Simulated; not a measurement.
# H on Al(110), hollow start, 2x2 cell: photoemission fingerprints, part 3 of 3

Aim: how the adsorbate changes the work function, the valence spectrum and the core levels in H on Al(110), hollow start, 2x2 cell.

DFT, PBE, plane-wave PAW, default files, scalar-relativistic.

So far, work function, upper face (eV): step 2 (the clean face) 3.95; step 3 (relaxation) 4.09; step 4 (layer-resolved bands, DOS and potential) 4.06.

### Step 6. A slab without images along the normal

Cutting the Coulomb interaction along the normal removes the images by another route.

File input.yaml:

```yaml
crystal:
  lattice:
    - [8.08, 0.0, 0.0]
    - [0.0, 5.713422792, 0.0]
    - [0.0, 0.0, 21.563422792]
  atoms:
    - { symbol: H, position: [0.4963928595, 0.25, 0.6682774876] }
    - { symbol: H, position: [0.9989469462, 0.75, 0.6645475211] }
    - { symbol: H, position: [0.5002054225, 0.75, 0.6637903035] }
    - { symbol: Al, position: [-0.0002939422, -0.0012397432, 0.6104152781] }
    - { symbol: Al, position: [0.4991783229, 0.0053472567, 0.6133140902] }
    - { symbol: Al, position: [-0.0002939422, 0.5012397432, 0.6104152781] }
    - { symbol: Al, position: [0.4991783229, 0.4946527433, 0.6133140902] }
    - { symbol: Al, position: [0.2521515374, 0.25, 0.5472632442] }
    - { symbol: Al, position: [0.7467356765, 0.25, 0.5478863044] }
    - { symbol: Al, position: [0.2503414001, 0.75, 0.5460446555] }
    - { symbol: Al, position: [0.7494937577, 0.75, 0.545839242] }
    - { symbol: Al, position: [0.0, 0.0, 0.480290699] }
    - { symbol: Al, position: [0.5, 0.0, 0.480290699] }
    - { symbol: Al, position: [0.0, 0.5, 0.480290699] }
    - { symbol: Al, position: [0.5, 0.5, 0.480290699] }
    - { symbol: Al, position: [0.25, 0.25, 0.41405095] }
    - { symbol: Al, position: [0.75, 0.25, 0.41405095] }
    - { symbol: Al, position: [0.25, 0.75, 0.41405095] }
    - { symbol: Al, position: [0.75, 0.75, 0.41405095] }
    - { symbol: Al, position: [0.0, 0.0, 0.347811202] }
    - { symbol: Al, position: [0.5, 0.0, 0.347811202] }
    - { symbol: Al, position: [0.0, 0.5, 0.347811202] }
    - { symbol: Al, position: [0.5, 0.5, 0.347811202] }
  periodic: [true, true, false]
kpoints:
  mp_grid: { grid: [6, 8, 1] }
scf:
  occupations: { method: fermi_dirac, width: 0.05 }
  n_extra_bands: 25
hamiltonian:
  xc: pbe
  pseudopotentials: { kind: paw }
output:
  forces: true
  write_potential: true
  volumetric_format: []
  dos:
    projected:
      site_lists:
        adsorbate: [0, 1, 2]
        layer_1: [3, 4, 5, 6]
        layer_2: [7, 8, 9, 10]
        layer_3: [11, 12, 13, 14]
        other_layers: [15, 16, 17, 18, 19, 20, 21, 22]
    de: 0.05
    e_range: [-30, 12]
    method: { smearing: { sigma: 0.15, scheme: gaussian } }
```

Run with:

```bash
$ dft run input.yaml --threads 4 --pin off --max-ram 12288MiB --backend cpu --events-out ev --progress --plain --runs-dir out
```

Run time: 92 s. Hardware: 4 threads of Arm Neoverse V1, shared host; peak memory 3.2 GiB.

This step gave:

- Fermi energy: -4.065 eV
- symmetry operations: 2

The DOS has structure finer than the step of the table below, so its rows give means over 1 eV, whole bins alone (the curve runs from -12.4 to 3.67 eV). Peaks (eV: height): total -1.5: 9.35, 0.0: 12.9, 1.6: 12.3, 3.3: 14.7; Al 3p -2.3: 6.64, -0.1: 7.86, 1.6: 8.14, 3.3: 9.14; Al 3s -0.6: 2.91, 0.0: 4.05, 1.6: 2.93, 3.2: 2.94; H 1s -6.8: 0.760, -5.9: 0.747, -4.7: 0.698, -3.7: 0.511.

Table of DOS by E, zero at the Fermi level; means over each step; values in states/eV/cell:

```csv
E (eV),total,Al 3p,Al 3s,H 1s
-11,0.197,0.0434,0.149,0.00415
-10,1.94,0.824,1.08,0.0359
-9,3.24,1.73,1.36,0.145
-8,4.27,2.38,1.58,0.288
-7,5.40,3.05,1.78,0.522
-6,6.09,3.42,1.97,0.633
-5,6.68,3.94,2.12,0.547
-4,6.67,4.26,1.94,0.388
-3,7.50,5.20,1.93,0.241
-2,8.13,5.77,1.98,0.216
-1,8.16,5.20,2.46,0.232
0,9.67,6.01,2.98,0.238
1,10.7,7.20,2.67,0.232
2,10.3,6.93,2.21,0.193
3,12.6,7.89,2.57,0.167
```

The planar mean, electrostatic potential oscillates, so the rows of the table below give means over windows of 1 Å about each position, cut where the curve ends. Its maxima inside the range that stand out by 2 % of the span (Å: eV): 9.0: -4.15, 10.4: -4.19, 11.8: -4.20. Its minima: 8.2: -5.16, 9.7: -5.22, 11.0: -5.19, 12.5: -5.29.

From the Fermi level. Planar mean, electrostatic potential against z; means over each step:

z (Å), planar mean, electrostatic potential (eV) and a bar from the least value:
```
        0       4.07 ##############################
        1       4.07 ##############################
        2       4.07 ##############################
        3       4.07 ##############################
        4       4.06 ##############################
        5       3.97 ##############################
        6       2.99 ##########################
        7      -1.89 ##########
        8      -4.63 #
        9      -4.46 #
       10      -4.67 
       11      -4.82 
       12      -4.58 #
       13      -4.38 #
       14      -1.17 ############
       15       3.09 ###########################
       16       4.00 ##############################
       17       4.06 ##############################
       18       4.06 ##############################
       19       4.06 ##############################
       20       4.06 ##############################
       21       4.06 ##############################
       22       4.06 ##############################
       23       4.06 ##############################
       24       4.06 ##############################
       25       4.06 ##############################
       26       4.06 ##############################
       27       4.06 ##############################
       28       4.06 ##############################
       29       4.06 ##############################
       30       4.07 ##############################
       31       4.07 ##############################
       32       4.07 ##############################
       33       4.07 ##############################
       34       4.07 ##############################
       35       4.07 ##############################
       36       4.07 ##############################
       37       4.07 ##############################
```

Side by side:

```csv
quantity,this run,base run,difference
"work function, lower face (eV)",4.067,4.0669,1.0e-4
DOS at the Fermi level (states/eV/cell),12.526,12.526,-1.0e-4
```

The work function move by 0.00 eV at most against the base run, and the converged energy is the same to the last digits.

### Step 7. Outcome

| Quantity | Value |
| --- | --- |
| work function | 4.06 eV |
| change from the clean face | +0.11 eV |
| Al core shifts among the listed atoms, from the last listed one | +0.00 to +0.29 eV |

In words: The Fermi level of H on Al(110), hollow start, 2x2 cell lies 4.06 eV below the vacuum, a change of +0.11 eV from the clean face. Only the strongest levels a point were stored, too few to count surface states. The group slid 2.0 Å sideways from its starting site. After relaxation H3 stands 1.12 Å above the top layer, bonded to 2 Al atoms at 1.82 Å. The bare lower face differs from the lower face of the clean 1×1 slab by 0.13 eV, a measure of the error from mesh and slab. Core shifts: Al +0.00 to +0.29 eV. Among the sites run, the most bound Al 2p level is that of Al5 (layer 1), bonded to 2 H; the least bound, 0.29 eV shallower, that of Al12 (layer 3), bonded to 12 Al. At 21.2 eV the valence spectrum has its highest listed peaks within 10.8 eV at 0.3 eV (H 1s), 0.6 eV (H 1s), 1.6 eV (H 1s), 4.7 eV (H 1s) and 6.0 eV (H 1s). At 1486.7 eV the valence spectrum has its highest listed peaks within 12 eV at 0.7 eV (Al 3s), 3.0 eV (Al 3s) and 4.7 eV (Al 3s). The shell named is the one with most of the intensity, cross sections included, not always the one with most states there. In the main run, from 1486.7 eV towards hard X-rays the Al 3s share grows by 11 points, as its cross section falls more slowly with photon energy than those of the shells it gains on. With Coulomb interaction cut along the normal, the work function stays within 0.02 eV. The slab's own atoms span 5.7 Å, so bulk bands appear as a few quantum-well levels, and states of the two faces can mix.

[Logs are printed without paths, hosts, clocks, repeated set-up lines and the standing remarks that a program may print on its own settings, such as how far it seeks lower states.]

[Hosts, paths, dates, database ids (printed as entryN), source tags and the programs' standing remarks are cut or masked in the printed files.]

[Maps of the electrostatic potential energy from the program leave out the sawtooth potential of an applied field or a dipole correction, so their vacuum need not be flat; work functions include it.]
